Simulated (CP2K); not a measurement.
Consider 2-methylthiopyridine at its PBE geometry (Å).

```xyz
15

C    -2.8640    0.4947   -0.0926
S    -1.8515   -0.6095   -1.1001
C    -0.2553   -0.3202   -0.4077
C     0.8364   -1.0241   -0.9608
C     2.0994   -0.8043   -0.4305
C     2.2482    0.1066    0.6250
C     1.1080    0.7498    1.0988
N    -0.1320    0.5496    0.6072
H    -3.8914    0.3766   -0.4562
H    -2.8023    0.2160    0.9651
H    -2.5379    1.5340   -0.2105
H     0.6824   -1.7197   -1.7856
H     2.9632   -1.3325   -0.8350
H     3.2218    0.3131    1.0654
H     1.1750    1.4698    1.9176
```

Method: CP2K XAS_TDP, all-electron GAPW, PBEh(45%), aug-cc-pVDZ, TDA, GW2X-corrected core level, ZORA, spin–orbit coupling.

Q: Predict the bright core excitations at the S L₂,₃ edge.

Leading lines: S2 168.22 eV. The leading line of an atom is its first one with 35 % of the strongest within 2.5 eV of its lowest line over the strength cut. Core ionisation energies at this level: S2 170.42/170.51/171.56 eV; the 2p½ level lies 1.09 eV above the 2p3/2 pair.

The first six lines of each atom computed with a strength over 0.0003:

| atom | energy (eV) | states | strength, one atom | above the computed threshold |
| --- | --- | --- | --- | --- |
| S2 (bonded to 2 C) | 166.90 | 2 | 0.0018 |  |
|  | 167.14 | 1 | 0.0015 |  |
|  | 167.71 | 2 | 0.0005 |  |
|  | 167.99 | 1 | 0.0014 |  |
|  | 168.22 | 1 | 0.0030 |  |
|  | 168.33 | 5 | 0.0010 |  |

Lines are vertical, at one geometry, with no vibrational structure. GW2X ionisation energies and lines can be off by 1 to 2 eV either way, and a good line position may hide errors that cancel. Rydberg lines, and the discretised continuum above threshold, depend on the basis and the box.

Run time: 49 s on 2 threads of Arm Neoverse V2, shared host (CP2K, core-level spectrum, PBEh(45%), all-electron, C6H7NS, 15 atoms, basis aug-cc-pVDZ).

[Banner, clock and machine lines of the logs are left out without a mark of their own.]

[Logs are printed without paths, hosts, clocks, repeated set-up lines and the standing remarks that a program may print on its own settings, such as how far it seeks lower states.]

[Hosts, paths, dates, database ids (printed as entryN), source tags and the programs' standing remarks are cut or masked in the printed files.]
